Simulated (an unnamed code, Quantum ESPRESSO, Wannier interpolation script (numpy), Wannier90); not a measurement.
## free-standing square Pd monolayer, spacing 2.603 A: anisotropy of the anomalous Hall effect

Aim: see how the Hall vector of free-standing square Pd monolayer, spacing 2.603 A follows the direction of the moments.

Method: PBE, plane waves, spinors with spin–orbit coupling; Wannier interpolation on the unnamed code's states.

## Step 1: Set-up

The cell holds 1 atom: 1 Pd. Its edges and angles: a = 2.603 Å, b = 2.603 Å, c = 14.000 Å, α = 90.0°, β = 90.0°, γ = 90.0°. model lattice. Vacuum lies along c.

 

## Step 2: SCF on spinors, the unnamed code

Without spin–orbit coupling the anomalous Hall conductivity of a collinear magnet vanishes, so the run uses two-component states. It also sets the energy scale for the windows of the Wannier step. With the coupling on, the direction of the moments lowers the symmetry and decides which components may be finite. A path through the zone is solved too, as a test for the model.

Starting order: parallel moments, majority spin along (0.00, 0.00, 1.00).

input.yaml

```yaml
crystal:
  lattice:
    - [2.603, 0.0, 0.0]
    - [0.0, 2.603, 0.0]
    - [0.0, 0.0, 14.0]
  atoms:
    - { symbol: Pd, position: [0.0, 0.0, 0.5], spin: 0.6, spin_axis: [0.0, 0.0, 1.0] }
kpoints:
  mp_grid: { grid: [8, 8, 1] }
  band_path:
    path: [[0.0, 0.0, 0.0], [0.0, 0.5, 0.0], [0.5, 0.5, 0.0], [0.0, 0.0, 0.0]]
    npoints: 15
scf:
  occupations: { method: fermi_dirac, width: 0.05 }
  n_extra_bands: 10
  max_iter: 120
hamiltonian:
  xc: pbe
  pseudopotentials: { kind: nc_fr }
magnetization:
  noncollinear: true
  spin_orbit: true
basis:
  ecutwfc: 890.0
output:
  write_bands: true
  eigenvalues: true
checkpoint:
  write: ck
```

The run is started by

```bash
$ dft run input.yaml --threads 2 --pin off --max-ram 6144MiB --backend cpu --events-out ev --progress --plain --runs-dir out
```

Numbers of over 12 decimals in the logs are rounded to 6 here.

Log:

```text
Warning: basis.ecutwfc = 890 eV is below the records' recommended 1115.666836 eV, and the density's cutoff is lower with it unless basis.ecutrho_ratio is high enough to keep the records' density cutoff: compare with a run at a higher cutoff
scf.n_extra_bands = 10 over 18 filled bands (N_el = 18.0): the run solves 28 bands
Engine: dft, aarch64-unknown-linux-gnu
Pseudopotentials: kind: nc_fr
[...]
k-point 0: bands = [... 14 lower, -2.1990, -2.0462, -1.8949, -1.8476, -1.5169, -1.3048, 0.4190, 0.4399, ... 6 higher]
  k-point 1: bands = [... 14 lower, -2.6497, -2.4097, -2.0883, -1.9578, -1.6804, -1.5500, 1.0779, 1.1219, ... 6 higher]
  k-point 2: bands = [... 14 lower, -2.5842, -2.4986, -2.4341, -2.1672, -1.9385, -1.6666, 2.4671, 2.5132, ... 6 higher]
  k-point 14: bands = [... 14 lower, -2.0299, -1.8822, -0.4602, -0.2327, 6.0485, 6.1025, 6.5481, 6.6012, ... 6 higher]
[key lines of the parts left out:]
SCF converged after 16 iterations
Magnetization: |M| = 0.3397 μB,  M = (-0.0000, -0.0000, +0.3397) μB
Free energy (F): -3685.113994 eV
Fermi energy:    -1.790976 eV
```

Elapsed: 41 s, on 2 threads of Arm Neoverse V2, shared host; peak memory 0.68 GiB; 81 s of CPU time.

Numbers from this step:

```yaml
fermi_energy: -1.791 eV
magnetization: 0.3397 μB
```

The run ends ferromagnetic, in the typed pattern.

The cutoff lies under the one recommended for these potentials, to save time; total energies need not be converged at it.

## Step 3: The Wannier set

The dense sums are done on a tight-binding model made from this coarse mesh. The frozen window covers the Fermi energy, where the model has to be best; the outer window reaches high to give the trial orbitals states to project on.

Trial orbitals: Pd 5s, Pd 5p and Pd 4d (18 spinor functions). The windows are counted from the Fermi energy of the run before: outer to 38.0 eV above it, frozen to 3.0 eV.

input.yaml, the sections that differ from step 2:

```yaml
kpoints:
  mp_grid: { grid: [8, 8, 1] }
checkpoint:
  read: ck
  post_process_only: true
output:
  wannier:
    kmesh: [5, 5, 1]
    projections:
      - { species: Pd, l: s, shell: 5 }
      - { species: Pd, l: p, shell: 5 }
      - { species: Pd, l: d, shell: 4 }
    seedname: w
    disentanglement: { window: [-6.28, 36.21], frozen_window: [-6.28, 1.21] }
# crystal, scf, hamiltonian, magnetization, basis: as in step 2
```

Log:

```text
[...]
Pd: the file doesn't list 5s, so it is added from the neutral free atom
Pd: the file doesn't list 5p, so it is added from the neutral free atom
[...]
Crystal: 1 atoms, lattice volume = 94.859 Å³
Basis set: ecut = 890 eV, 5677 PW (Γ)
Bands: 28, of which v1, the nominal top of the filled ones, is band 18 counted from 1 (17 counted from 0)
Symmetry: 8 space group operations + 8 with time reversal
[...]
--- Band table (eV; the first three rows and the last of 15) ---
  k-point 0: bands = [... 14 lower, -2.1990, -2.0462, -1.8949, -1.8476, -1.5169, -1.3048, 0.4190, 0.4399, ... 6 higher]
  k-point 1: bands = [... 14 lower, -2.6497, -2.4097, -2.0883, -1.9578, -1.6804, -1.5500, 1.0779, 1.1219, ... 6 higher]
  k-point 2: bands = [... 14 lower, -2.5842, -2.4986, -2.4341, -2.1672, -1.9385, -1.6666, 2.4671, 2.5132, ... 6 higher]
  k-point 14: bands = [... 14 lower, -2.0299, -1.8822, -0.4602, -0.2327, 6.0485, 6.1025, 6.5481, 6.6012, ... 6 higher]
[key lines of the parts left out:]
Magnetization: |M| = 0.3397 μB,  M = (+0.0000, +0.0000, +0.3397) μB
Free energy (F): -3685.113994 eV
Fermi energy:    -1.790976 eV
```

Run time: 1.9 min. Hardware: 2 threads; peak memory 0.9 GiB.

The run warns that some states missed the solver's threshold; the test on the path below shows whether that reached the model.

The run wrote the overlaps, projections and energies for the next step.

## Step 4: Sums over the zone

The Berry curvature peaks sharply where spin–orbit coupling splits states near the Fermi energy, so the sum is repeated on finer meshes, and a temperature smooths the occupation step.

A script picks the subspace from the projections, lowers the spread by a short descent, and takes spin and orbital operators from the orthonormalised projections. Pairs of states closer than 0.02 eV are damped in the spin and orbital sums (the key broadening serves the optics alone). Meshes are rounded to multiples of the Wannier mesh, and the results are averaged over the point group, which imposes its zeros and equalities. The tops of the windows are set anew from the energies on the Wannier mesh. The key l_leaves_out drops the listed p shells from the orbital operator. The cell holds 14.0 Å along the normal, vacuum included. Logs give S/cm of that cell; tables and results give the sheet's conductance, and components with a current or field along the normal have no meaning. The axis is that of the majority spin, which the programs print as a positive magnetization.

berry.in

```
seed = w
model = projections
fermi_energy = -1.79098
temperature = 300
threads = 2
electrons = 10
moments = 0.000 -0.000 0.304
meshes = 65 65 1  135 135 1  200 200 1
reduce_mesh = true
outer_window = -6.28 36.03
frozen_window = -6.28 1.21
subspace_iterations = 15
spread_steps = 150
start = atomic
l_leaves_out = 2  # p shells of the metals
broadening = 0.2
plane = -0.5 -0.5 -0.0  1 0 0  0 1 0
plane_points = 61
node_window = 0.2
node_mesh = 14
tight_binding_limit = true
bands_file = bands.tsv
path = 0 0 0  0 0.5 0  0.5 0.5 0  0 0 0
check_window = 1.5
```

The run is started by

```bash
$ python berry.py berry.in
```

Log:

```text
Wannier interpolation of Berry-phase quantities

 bands 114, functions 18, k-points 25 (5 5 1), neighbours 6
 states in the outer window: 96 to 105; frozen: 10 to 14
 subspace: Omega_I = 14.8667 A^2 after 15 iterations; least singular value of the projections 4.01e-02; spread descent 150 steps; share on the trial orbitals 0.9213
 total spread 18.7989 A^2
   n      centre (A)                     spread (A^2)
   1    0.0015   -0.0028    7.9121     1.1445
   2    0.0029    0.0021    7.9151     1.1491
   3    0.0012   -0.0003    6.0853     1.1452
   4    0.0005    0.0016    6.0821     1.1499
   5   -0.4139   -0.4164    7.0030     1.2392
   6   -0.4187    0.4167    7.0052     1.2453
[...]
sums are averaged over 16 operations of the point group (8 with time reversal)
 Fermi level of the model for 10 electrons at 300 K: -1.7729 eV (+18 meV from the typed one)

 bands on the path within 1.5 eV of the Fermi level: miss against the run's own, r.m.s. 7.4 meV, largest 39 meV (554 levels)
 model ready after 3 s

 anomalous Hall conductivity at the Fermi level (S/cm)
   mesh            T = 0: yz          zx          xy    |  T: yz          zx          xy       seconds   points summed
   65   65    1          0.0         0.0       149.6  |         0.0         0.0       143.2       1.1      4225
  135  135    1          0.0         0.0       140.4  |         0.0         0.0       143.4       0.7      2625
  200  200    1          0.0         0.0       150.1  |         0.0         0.0       142.9       1.4      5775
 mesh 65 65 1: spin Hall z:xy x:yz y:zx     -41.9      -1.0       0.0; orbital     -77.4    -238.7    -346.9; Nernst   0.000   0.000  -0.301
 mesh 135 135 1: spin Hall z:xy x:yz y:zx     -41.8      -1.0       0.0; orbital     -77.3    -238.7    -347.0; Nernst   0.000   0.000  -0.288
 mesh 200 200 1: spin Hall z:xy x:yz y:zx     -41.7      -1.0       0.0; orbital     -77.4    -238.7    -347.0; Nernst   0.000   0.000  -0.289
 without the off-diagonal position elements, mesh 135 135 1, at T:         0.0         0.0       141.1
 largest part removed by the averaging on the shifted mesh 65 65 1 (noise of model and mesh): ahc 0, shc 1, ohc 2

 at the Fermi level, T = 300 K: states below 10.000, density of states 2.050 /eV a cell
 anomalous Nernst conductivity yz zx xy (A/(m K)):     0.000     0.000    -0.289
 plasma energies xx yy zz (eV):    3.396    3.396    0.000
 spin moment of the model (muB):    0.000    0.000    0.323
 orbital moment about the atoms (muB):   0.0000   0.0000   0.0550
 spin Hall conductivity ((hbar/e) S/cm); rows current, columns field
   x         0.0        0.0        0.0
             0.0        0.0       -1.0
             0.0        0.0        0.0
   y         0.0        0.0        1.0
             0.0        0.0        0.0
             0.0        0.0        0.0
   z         0.0      -41.7        0.0
            41.7        0.0        0.0
             0.0        0.0        0.0
 orbital (atom-centred) Hall conductivity ((hbar/e) S/cm); rows current, columns field
   x         0.0        0.0        0.0
             0.0        0.0     -238.7
             0.0      347.0        0.0
   y         0.0        0.0      238.7
             0.0        0.0        0.0
          -347.0        0.0        0.0
   z         0.0      -77.4        0.0
            77.4        0.0        0.0
             0.0        0.0        0.0
[...]
curvature map on 61 x 61 points: largest |Omega| x y z (A^2)        0.0        0.0       38.0

 touching points of neighbouring bands within 0.2 eV: 10 found (1 s; the search isn't exhaustive)
    k (fractional)              lower band  E-EF (eV)  Chern number
   0.2987   0.0750   0.0000       11       0.010 line or unresolved
   0.0691   0.3052   0.0000       11       0.039 line or unresolved
  -0.1946   0.0856   0.0000       11      -0.127 line or unresolved
   0.0820  -0.1916   0.0000       11      -0.113 line or unresolved
  -0.0042   0.1643   0.0000       11       0.074 line or unresolved
   0.1658   0.0194   0.0000       11       0.062 line or unresolved
  -0.0589  -0.1781   0.0000       11      -0.030 line or unresolved
  -0.1768  -0.0560   0.0000       11      -0.021 line or unresolved
  -0.1705   0.0394   0.0000       11       0.025 line or unresolved
   0.0290  -0.1677   0.0000       11       0.047 line or unresolved

 done after 8 s
```

Wall time 8.3 s (2 threads); peak memory 0.2 GiB; 12 s of CPU time.

The model follows the run's bands within 1.5 eV of the Fermi energy to 7.4 meV r.m.s. and 39 meV at worst, inside the 50 and 400 meV that were set as limits.

On the meshes from coarse to fine the Hall conductance at 300 K reads 0.517, 0.518 and 0.516 e²/h. The last step changes it by under 1 %, so at the Fermi energy the sum has settled for this model.

On the meshes from coarse to fine the spin Hall component z:xy at 300 K reads -0.151, -0.151 and -0.151 (hbar/e) e²/h. The last step changes it by under 1 %, so at the Fermi energy the sum has settled for this model.

T = 300 K, mesh [200, 200, 1]. Anomalous Hall conductivity, xy against shift of the Fermi energy, zero at the neutral filling:

shift of the Fermi energy (eV), anomalous Hall conductivity, xy (e²/h) and a bar from the least value:
```
    -1.50      0.150 ###################
    -1.35     -0.531 ######
    -1.20     -0.838 
    -1.05     -0.321 ##########
    -0.95      0.691 ##############################
    -0.80      0.102 ##################
    -0.65     -0.083 ###############
    -0.50      0.683 ##############################
    -0.35     -0.395 #########
    -0.20     -0.489 #######
    -0.05      0.435 #########################
     0.00      0.516 ###########################
     0.05      0.573 ############################
     0.20      0.341 #######################
     0.35      0.053 #################
     0.50      0.022 #################
     0.65      0.014 #################
     0.80      0.010 #################
     0.95      0.009 #################
     1.05      0.008 #################
     1.20      0.007 #################
     1.35      0.006 #################
     1.50      0.007 #################
```

T = 300 K, mesh [200, 200, 1]. The spin Hall conductivity, z:xy by shift of the Fermi energy, zero at the neutral filling:

| shift of the Fermi energy (eV) | spin Hall conductivity, z:xy ((hbar/e) e²/h) |
| --- | --- |
| -1.50 | 0.262 |
| -1.40 | 0.502 |
| -1.35 | 0.616 |
| -1.25 | 0.867 |
| -1.20 | 1.07 |
| -1.10 | 1.65 |
| -1.00 | 1.75 |
| -0.95 | 1.59 |
| -0.85 | 1.52 |
| -0.75 | 1.21 |
| -0.70 | 0.893 |
| -0.60 | 0.517 |
| -0.55 | 0.593 |
| -0.45 | 0.545 |
| -0.35 | 0.018 |
| -0.30 | -0.237 |
| -0.20 | -0.4 |
| -0.10 | -0.19 |
| -0.05 | -0.163 |
| 0.00 | -0.151 |
| 0.05 | -0.166 |
| 0.10 | -0.199 |
| 0.20 | -0.137 |
| 0.30 | -0.02 |
| 0.35 | 0.007 |
| 0.45 | 0.03 |
| 0.55 | 0.04 |
| 0.60 | 0.043 |
| 0.70 | 0.047 |
| 0.75 | 0.048 |
| 0.85 | 0.05 |
| 0.95 | 0.05 |
| 1.00 | 0.051 |
| 1.10 | 0.051 |
| 1.20 | 0.051 |
| 1.25 | 0.051 |
| 1.35 | 0.051 |
| 1.40 | 0.051 |
| 1.50 | 0.05 |

## Step 5: SCF on spinors, the unnamed code

The moments are set along another axis, and the chain is run anew.

Starting order: parallel moments, majority spin along (1.00, 0.00, 0.00).

input.yaml, the sections that differ from step 3:

```yaml
crystal:
  lattice:
    - [2.603, 0.0, 0.0]
    - [0.0, 2.603, 0.0]
    - [0.0, 0.0, 14.0]
  atoms:
    - { symbol: Pd, position: [0.0, 0.0, 0.5], spin: 0.6, spin_axis: [1.0, 0.0, 0.0] }
kpoints:
  mp_grid: { grid: [8, 8, 1] }
  band_path:
    path: [[0.0, 0.0, 0.0], [0.0, 0.5, 0.0], [0.5, 0.5, 0.0], [0.0, 0.0, 0.0]]
    npoints: 15
output:
  write_bands: true
  eigenvalues: true
checkpoint:
  write: ck
# scf, hamiltonian, magnetization, basis: as in step 3
```

The run is started by

```bash
$ dft run input.yaml --threads 2 --pin off --max-ram 6144MiB --backend cpu --events-out ev --progress --plain --runs-dir out
```

Log:

```text
[...]
Crystal: 1 atoms, lattice volume = 94.859 Å³
Basis set: ecut = 890 eV, 5677 PW (Γ)
Bands: 28, of which v1, the nominal top of the filled ones, is band 18 counted from 1 (17 counted from 0)
Symmetry: 4 space group operations + 4 with time reversal
[...]
k-points: 25 of 64
Projection manifold: j_resolved (fully-relativistic pseudo-atomic orbitals)
[...]
k-point 0: bands = [... 14 lower, -2.1430, -2.1428, -1.8555, -1.8029, -1.5575, -1.2779, 0.4176, 0.4434, ... 6 higher]
  k-point 1: bands = [... 14 lower, -2.6619, -2.4012, -2.1197, -1.8203, -1.8052, -1.5058, 1.0764, 1.1260, ... 6 higher]
  k-point 2: bands = [... 14 lower, -2.5837, -2.5137, -2.4210, -2.1307, -1.9605, -1.6516, 2.4655, 2.5172, ... 6 higher]
  k-point 24: bands = [... 14 lower, -2.0358, -1.8688, -0.4586, -0.2219, 6.0767, 6.0775, 6.5791, 6.5801, ... 6 higher]
[key lines of the parts left out:]
SCF converged after 16 iterations
Magnetization: |M| = 0.3573 μB,  M = (+0.3573, -0.0000, -0.0000) μB
Free energy (F): -3685.113688 eV
Fermi energy:    -1.782221 eV
```

The job ended after 53 s (2 threads; peak memory 0.75 GiB).

This step gave:

- Fermi energy: -1.782 eV
- magnetization: 0.3573 μB

The run ends ferromagnetic, in the typed pattern.

(Continued in part 2 of 2.)

[Logs and program files are shortened in this print: banners, set-up blocks, solver, clock and traceback lines can be left out without a mark of their own.]

[Logs are printed without paths, hosts, clocks, repeated set-up lines and the standing remarks that a program may print on its own settings, such as how far it seeks lower states.]

[Hosts, paths, dates, database ids (printed as entryN), source tags and the programs' standing remarks are cut or masked in the printed files.]

[Where a cell is said to come from a database of computed structures, the database is the Materials Project.]

[Lattice constants of own cells that a recipe calls measured were typed without a cited source.]

[This study's Quantum ESPRESSO runs used version 7.5.]
